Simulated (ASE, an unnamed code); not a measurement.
# Localised basis functions on hcp Mg, size series (36 atoms)

Aim: test how closely localised support functions follow the reference on hcp Mg, size series (36 atoms), and at what cost. A setting counts as converged where the r.m.s. difference of forces stays under 1 % of the r.m.s. force.

Method: Kohn-Sham DFT, PBEsol, PAW (set soft_2), plane waves, in the unnamed code.

## Step 1: The starting structure

The cell holds 36 atoms: 36 Mg. Cell: a = 9.627 Å, b = 9.627 Å, c = 10.422 Å, α = 90.0°, β = 90.0°, γ = 120.0°. It derives from Mg (hcp), repeated 3×3×2. Hcp Mg (a = 3.209 Å, c = 5.211 Å), 3 x 3 x 2 conventional cells; every coordinate displaced by a Gaussian of 0.05 Å.

## Step 2: Plane-wave single point

The first run fixes the reference, at a cutoff of 420 eV.

The input, input.yaml:

```yaml
crystal:
  lattice:
    - [9.627, 0.0, 0.0]
    - [-4.8135, 8.33723, 0.0]
    - [0.0, 0.0, 10.422]
  atoms:
    - { symbol: Mg, position: [0.99372, 0.99604, 0.00771] }
    - { symbol: Mg, position: [0.10263, 0.21386, 0.24725] }
    - { symbol: Mg, position: [0.99785, 0.99721, 0.50564] }
    - { symbol: Mg, position: [0.11387, 0.21691, 0.75621] }
    - { symbol: Mg, position: [0.99063, 0.33359, 0.00549] }
    - { symbol: Mg, position: [0.11447, 0.56002, 0.24528] }
    - { symbol: Mg, position: [0.00396, 0.33386, 0.49054] }
    - { symbol: Mg, position: [0.11322, 0.5501, 0.73954] }
    - { symbol: Mg, position: [0.99743, 0.66178, 0.99031] }
    - { symbol: Mg, position: [0.09724, 0.87801, 0.25156] }
    - { symbol: Mg, position: [0.0016, 0.66812, 0.50078] }
    - { symbol: Mg, position: [0.10775, 0.88133, 0.75534] }
    - { symbol: Mg, position: [0.33649, 0.99565, 0.00807] }
    - { symbol: Mg, position: [0.44046, 0.21245, 0.2523] }
    - { symbol: Mg, position: [0.33018, 0.99763, 0.50595] }
    - { symbol: Mg, position: [0.44929, 0.22004, 0.75156] }
    - { symbol: Mg, position: [0.32981, 0.32921, 0.99702] }
    - { symbol: Mg, position: [0.43964, 0.56033, 0.24504] }
    - { symbol: Mg, position: [0.34064, 0.33683, 0.49761] }
    - { symbol: Mg, position: [0.44855, 0.56031, 0.75887] }
    - { symbol: Mg, position: [0.33188, 0.66612, 0.00017] }
    - { symbol: Mg, position: [0.44368, 0.88558, 0.25215] }
    - { symbol: Mg, position: [0.32367, 0.65483, 0.499] }
    - { symbol: Mg, position: [0.44099, 0.89154, 0.74154] }
    - { symbol: Mg, position: [0.67233, 0.00384, 0.99927] }
    - { symbol: Mg, position: [0.78111, 0.22838, 0.25433] }
    - { symbol: Mg, position: [0.666, 0.00416, 0.49552] }
    - { symbol: Mg, position: [0.77217, 0.21319, 0.75236] }
    - { symbol: Mg, position: [0.65798, 0.32857, 0.00095] }
    - { symbol: Mg, position: [0.78317, 0.55494, 0.25399] }
    - { symbol: Mg, position: [0.669, 0.33484, 0.49282] }
    - { symbol: Mg, position: [0.77972, 0.55482, 0.74721] }
    - { symbol: Mg, position: [0.66726, 0.66257, 0.0065] }
    - { symbol: Mg, position: [0.77634, 0.88995, 0.25389] }
    - { symbol: Mg, position: [0.66686, 0.65884, 0.50098] }
    - { symbol: Mg, position: [0.77678, 0.89185, 0.74313] }
kpoints:
  mp_grid: { grid: [2, 2, 2] }
hamiltonian:
  xc: pbesol
scf:
  occupations: { method: cold, width: 0.15 }
output:
  forces: true
  stress: true
  populations: true
  dos:
    method: { smearing: { sigma: 0.1 } }
    de: 0.1
    projected: { site_lists: { Mg: [Mg] } }
  eigenvalues: true
  write_density: true
  write_potential: true
  volumetric_format: npy
```

Command:

```
$ dft run input.yaml --threads 8 --pin off --max-ram 15872MiB --backend cpu --events-out ev --progress --plain --runs-dir out
```

Numbers of over 12 decimals in the logs are rounded to 6 here.

Output:

```text
Engine: dft, aarch64-unknown-linux-gnu
Pseudopotentials: kind: paw
Pseudopotential: Mg, paw, valence charge 10, recommended cutoff 420 eV (normal), Mg.paw
[... 3 lines on functional and potentials left out ...]
Crystal: 36 atoms, lattice volume = 836.496 Å³
Basis set: ecut = 420 eV, 16349 PW (Γ), exchange–correlation on 144×144×144 points (8 copies of the dense FFT grid, shifted against one another)
Bands: 216, of which v1, the nominal top of the filled ones, is band 180 counted from 1 (179 counted from 0)
Symmetry: 1 space group operations
Space group: P1 (ITA 1), of the structure as read, at distance tolerance 9.4e-5 Å
k-points: 8
[... 4 lines on functional and potentials left out ...]
Initial density: superposition of atomic densities (neutral atoms: chi_scale 0, normalization atom), corrected by the library's trained network
Initial wavefunctions: pseudopotential atomic-orbital guess
Functional: x = pbesol(κ = 0.804, μ = 0.123457), c = pbesol(β = 0.046)
SCF iter   1: F=—  HF=-68832.275942 eV  |F-HF|=—  |Δ(HF+E_count)|=         —  Δρ=2.14e-3  dr2=2.91e-2  ethr=1.77e-3  ⟨swp⟩=8.5  Hψ=6716  notcnv=0
preconditioner: auto → Kerker (q_TF=auto, 2.371 Å⁻¹)  [metal: Δε(μ)=0.005 eV  Ē_g=4.785 eV  σ=0.150 eV  W_gap=0.02  n_scr=210 (ndim 8)  ℏωp=10.9 eV  f_vac=0.000  D(μ)=25.71/eV (n_scr^D=210)]
SCF iter   2: F=—  HF=-68832.262534 eV  |F-HF|=—  |Δ(HF+E_count)|=   1.34e-2  S|Δr|=    0.00e0  Δρ=9.67e-4  dr2=1.05e-2  ethr=8.09e-6  ⟨swp⟩=3.2  Hψ=3631  notcnv=0
SCF iter   3: F=—  HF=-68832.260216 eV  |F-HF|=—  |Δ(HF+E_count)|=   2.32e-3  S|Δr|=    0.00e0  Δρ=3.41e-4  dr2=1.82e-3  ethr=2.91e-6  ⟨swp⟩=3.0  Hψ=2849  notcnv=0
SCF iter   4: F=—  HF=-68832.259900 eV  |F-HF|=—  |Δ(HF+E_count)|=   3.16e-4  S|Δr|=    0.00e0  Δρ=4.11e-5  dr2=1.82e-5  ethr=5.07e-7  ⟨swp⟩=2.0  Hψ=1826  notcnv=0
SCF iter   5: F=—  HF=-68832.259864 eV  |F-HF|=—  |Δ(HF+E_count)|=   3.65e-5  S|Δr|=    0.00e0  Δρ=8.43e-6  dr2=1.12e-6  ethr=5.07e-9  ⟨swp⟩=2.0  Hψ=1845  notcnv=0
SCF iter   6: F=-68832.259863 eV  HF=-68832.259863 eV  |F-HF|=1.99e-8  |Δ(HF+E_count)|=   9.93e-8  S|Δr|=    0.00e0  Δρ=1.74e-6  dr2=3.48e-8  ethr=2.78e-11  ⟨swp⟩=15.4  Hψ=12167  notcnv=0
SCF 1 converged in 6 iterations: F = -68832.259863 eV  dr2 = 3.48e-8
  greatest PAW one-centre occupation: 1.000 electrons in one spin orbital (limit 2), on the Mg atom at site 25 (counted from 0), in its partial waves of l = 0
SCF converged after 6 iterations
Stability not checked: this state was not tested for a lower state beside it, because cold or Methfessel-Paxton smearing, or corrected tetrahedra, fill the levels in a way that the test cannot read (fill_not_monotonic; see scf.lower_state_search)
Free energy (F): -68832.259863 eV
Harris-Foulkes:  -68832.259863 eV  (|F-HF|=1.99e-8)
Internal energy: -68832.359728 eV  (E = F + TS)
E sigma→0 (E₀):  -68832.293151 eV
Entropy (-TS):   0.099864 eV (2.774 meV/atom)
Fermi energy:    5.363484 eV
Step filling:    the computed levels leave a gap of 0.0197 eV = 0.1 smearing widths at the electron count; against every level under it full and every level over it empty, smearing changes F+E_penalty+E_count by +26.933 meV and its σ→0 estimate by -6.355 meV
--- Per-component energies (eV) ---
  E_band       = -12864.321730
  E_kinetic    = 2693.015559
  E_local      = -58551.178277  (includes V_loc(G=0)·N_el)
  E_nonlocal   = 3468.514008
  E_hartree    = 20903.226524
  E_xc         = -1009.835495
  E_vxc        = -1309.136604  (∫ρ·V_xc dr)
  E_paw        = -10127.797266  (= ΣΔE_a)
  E_vpaw       = -971.985357  (= ΣTr[D̂ρ^β])
  E_aug_tail   = -0.000088  (compensation charges beyond the density's cutoff)
  E_ewald      = -26210.423734
  E_core_change = 2.119042  (= ΣΔE_core)
  E_smearing   = 0.099864  (= −TS)
  E_closure    = 0.000000  (closes the sum)
  Σ components = -68832.259863   (vs F -68832.259863, Δ=0.00e0)
--- Forces (eV/Å), atoms counted from 1 ---
  atom   1  Mg     0.09777702    -0.02317572    -0.17552695
  atom   2  Mg     0.14750820     0.13496958     0.10065515
  atom   3  Mg     0.03041095     0.05989838    -0.10008381
  atom   4  Mg    -0.11195632     0.07974457    -0.14305247
  atom   5  Mg     0.17745915     0.00786311    -0.20110042
  atom   6  Mg    -0.04998981    -0.05433241     0.03740657
  atom   7  Mg    -0.03905835    -0.10212473     0.21006122
  atom   8  Mg    -0.07881148    -0.04180683     0.24085259
  atom   9  Mg     0.01185305     0.00945026     0.21912822
  atom  10  Mg     0.17304951     0.19148803    -0.02527173
  atom  11  Mg     0.01524219    -0.05075426    -0.02204853
  atom  12  Mg    -0.01544417     0.12208740    -0.07054455
  atom  13  Mg    -0.15550153    -0.02421741    -0.12127437
  atom  14  Mg    -0.07791518     0.13445236    -0.00735927
[...]
atom  35  Mg    -0.13850864     0.16923144    -0.04379541
  atom  36  Mg     0.03865275    -0.10611472     0.18364502
  max |Σ_I F_I| component: 1.52e-6 eV/Å
--- Stress (GPa, compression-positive) ---
       -1.049450       0.024143       0.009916
        0.024143      -0.972278      -0.019580
        0.009916      -0.019580      -0.802288
  P = ⅓ Tr σ = -0.9413 GPa (-9.413 kbar)
--- Band table (eV; the first three rows and the last of 8) ---
  k-point 0: bands = ["-70.2081", "-70.1933", "-70.1832", "-70.1827", [... 200 levels ...], "8.2273", "8.2435", "8.2568", "8.2649", "8.2839", "8.2944", "8.3084", "8.3119", "8.3316", "8.3417", "8.3522", "9.5720"]
[...]
--- Löwdin populations: 36 sites ---
  site symbol       q [e]
     0     Mg      9.4442
     1     Mg      9.4407
     2     Mg      9.4423
[...]
35     Mg      9.4440
  spilling = 0.055762 (of n_electrons = 360.000000)
```

Run time: 20 s. Hardware: 8 threads of Arm Neoverse V1, shared host; peak memory 4.9 GiB; 2.5 min of CPU time.

Numbers from this run:

| Quantity | Value |
| --- | --- |
| free energy | -68832.2599 eV |
| free energy per atom | -1912.0072 eV/atom |
| SCF cycles | 6 |
| pressure | -0.9413 GPa |
| r.m.s. force component | 0.114 eV/Å |
| longest force | 0.3079 eV/Å |
| Fermi energy | 5.363 eV |
| levels partly filled by over 2 per cent | 22 |
| spilling of the projection | 0.05576 |

Length of the force by element:

```
element  coordination  atoms  mean length of the force (eV/Å)  spread   least   most
     Mg           all     36                            0.186  0.0655  0.0574  0.308
```

States in the cell by windows of 1 eV, zero at the Fermi level; the larger projections on atomic orbitals stand beside the total:

```csv
from (eV),to (eV),total,Mg s
-18,-7,0.0,0.0
-7,-6,2.3,2.3
-6,-5,4.9,4.8
-5,-4,10.6,10.4
-4,-3,10.6,9.8
-3,-2,10.9,9.3
-2,-1,15.0,9.6
-1,0,17.0,5.6
0,1,16.1,5.9
1,2,14.6,3.5
```

The stored curve holds about 71 of the 360 electrons; the rest, give or take the few that broadening carries across the Fermi level, lie in deeper levels below its range.

The levels nearest the highest filled one (over half full), pooled over k-points and spins:

```
level less the highest filled one (eV)  occupation
                               -0.0436        1.58
                               -0.0339        1.49
                               -0.0144        1.30
                               -0.0122        1.28
                               -0.0038        1.19
                                     0        1.15
                                0.0219       0.938
                                0.0345       0.818
                                 0.038       0.787
                                0.0412       0.757
                                0.0609       0.592
                                0.0636       0.571
```

Electrostatic potential energy in the ab plane at fractional z = 0.000, with atoms of Mg within 0.2 Å of it. With pseudopotentials it is smooth inside the atoms' cores, unlike the true potential.

Ten even steps from '_' (-75 eV) to '@' (7 eV), each cell a mean:
```
..**@@@@@@@@%%++__..++%%@@@@@@%%++....++%%@@@@@@%%==__
##@@@@@@@@@@%%**++**%%@@@@@@@@%%##**##%%@@@@@@@@%%**++
@@@@@@@@@@@@@@%%%%@@@@@@@@@@@@@@@@@@@@@@@@@@@@@@@@%%%%
@@@@@@@@@@@@@@@@@@@@@@@@@@@@@@@@@@@@@@@@@@@@@@@@@@@@@@
@@@@@@@@@@@@@@@@@@@@@@@@@@@@@@@@@@@@@@@@@@@@@@@@@@@@@@
%%%%%%@@@@@@@@@@@@%%##%%@@@@@@@@@@@@%%%%%%@@@@@@@@@@@@
====##@@@@@@@@%%**----##@@@@@@@@@@##====##@@@@@@@@%%##
__::##@@@@@@@@**..__::##@@@@@@@@##::__::##@@@@@@@@**::
..++%%@@@@@@%%==__..**%%@@@@@@%%++__..++%%@@@@@@%%==__
##%%@@@@@@@@%%**++##%%@@@@@@@@%%**++**%%@@@@@@@@%%**++
@@@@@@@@@@@@@@%%%%@@@@@@@@@@@@@@%%%%@@@@@@@@@@@@@@%%%%
@@@@@@@@@@@@@@@@@@@@@@@@@@@@@@@@@@@@@@@@@@@@@@@@@@@@@@
@@@@@@@@@@@@@@@@@@@@@@@@@@@@@@@@@@@@@@@@@@@@@@@@@@@@@@
%%##%%@@@@@@@@@@@@%%%%%%@@@@@@@@@@@@%%%%%%@@@@@@@@@@@@
::==##@@@@@@@@%%**--==##@@@@@@@@%%**--==##@@@@@@@@%%++
__--%%@@@@@@@@**..__::##@@@@@@%%++..__--%%@@@@@@%%++__
::##@@@@@@@@%%==__..**%%@@@@@@%%--__::**@@@@@@@@##--__
##@@@@@@@@@@%%**++##%%@@@@@@@@%%++++##@@@@@@@@@@%%**++
@@@@@@@@@@@@@@%%%%@@@@@@@@@@@@@@%%%%@@@@@@@@@@@@@@%%@@
@@@@@@@@@@@@@@@@@@@@@@@@@@@@@@@@@@@@@@@@@@@@@@@@@@@@@@
@@@@@@@@@@@@@@@@@@@@@@@@@@@@@@@@@@@@@@@@@@@@@@@@@@@@@@
%%%%%%@@@@@@@@@@@@%%%%%%@@@@@@@@@@@@%%##%%@@@@@@@@@@@@
--==##@@@@@@@@@@##====##%%@@@@@@@@**--::**%%@@@@@@%%**
__--##@@@@@@@@##::__..##@@@@@@@@##..__..**@@@@@@@@**..
```
Columns run along a (9.6 Å; values clipped at the 3rd and 97th percentile), rows up along b (9.6 Å). Atoms in or near the plane, at fractional coordinates: Mg at (0.99, 0.00), Mg at (0.99, 0.33), Mg at (0.00, 0.66), Mg at (0.34, 0.00), Mg at (0.33, 0.33), Mg at (0.33, 0.67), Mg at (0.67, 0.00), Mg at (0.66, 0.33), Mg at (0.67, 0.66).

Valence density in the ab plane at fractional z = 0.000, with atoms of Mg within 0.2 Å of it. It is the smooth field of the valence electrons, not physical close to the nuclei.

Ten steps, logarithmic in the rise over the least value, from '_' (0 e/Å³) to '@' (25 e/Å³), each cell a mean:
```
%%==__________++%%%%++__________==%%%%++________..**@@
::____________--++--____________::==::__________..==++
______________________________________________________
______________________________________________________
______________________________________________________
....______________..::______________....______________
**++::__________==##**::__________--****::__________--
@@##::________==%%@@##::________--%%@@##::________--%%
%%++________..++%%%%==__________++%%%%++________..++%%
--____________--++--____________--++--__________..--++
______________________________________________________
______________________________________________________
______________________________________________________
....______________....______________....______________
##++::__________==****::__________==**++..________..++
@@**..________==%%@@##::________==@@@@##..________++@@
##--________..**@@%%==________..**@@%%==________..**@@
::__________..==++--__________..==++--__________..--==
______________________________________________________
______________________________________________________
______________________________________________________
__..________________..______________..::..____________
**++::__________--****::__________==####--__________--
@@##::________--##@@%%--________--%%@@%%--________==%%
```
Columns run along a (9.6 Å), rows up along b (9.6 Å). Atoms in or near the plane, at fractional coordinates: Mg at (0.99, 0.00), Mg at (0.99, 0.33), Mg at (0.00, 0.66), Mg at (0.34, 0.00), Mg at (0.33, 0.33), Mg at (0.33, 0.67), Mg at (0.67, 0.00), Mg at (0.66, 0.33), Mg at (0.67, 0.66).

## Step 3: Local order

Bonds and neighbours are counted at the geometry of the runs.

Density 1.74 g/cm³, 23.24 Å³ an atom.

Pair distribution function in bins of 0.2 Å:

```
r (Å)  total
 3.00   0.60
 3.20   9.75
 3.40   0.46
 3.60   0.00
 3.80   0.00
 4.00   0.00
 4.20   0.00
 4.40   0.83
 4.60   1.88
 4.80   0.00
 5.00   0.06
 5.20   0.51
 5.40   1.29
 5.60   4.15
 5.80   0.06
 6.00   1.25
 6.20   1.76
 6.40   1.20
 6.60   0.10
 6.80   0.00
 7.00   0.26
 7.20   1.89
 7.40   0.13
 7.60   1.58
 7.80   0.92
```

Bonds by pair of elements; cutoffs follow the first minimum of g(r), held within bounds set by covalent radii, and pairs that aren't listed don't count as bonded:

```
pair A-B  cutoff (Å)  bonds  mean length (Å)  spread (Å)  shortest (Å)  B about A  A about B
   Mg-Mg        3.73    216             3.20       0.063          3.05         12         12
```

How many atoms have how many bonded neighbours:

```csv
element,mean,12
Mg,12,36
```

The first maximum of g(r) stands at about 3.20 Å. With the cutoffs above, all Mg atoms have 12 bonded neighbours.

(Part 1 of 2 ends here.)

[Logs are printed without paths, hosts, clocks, repeated set-up lines and the standing remarks that a program may print on its own settings, such as how far it seeks lower states.]

[Hosts, paths, dates, database ids (printed as entryN), source tags and the programs' standing remarks are cut or masked in the printed files.]
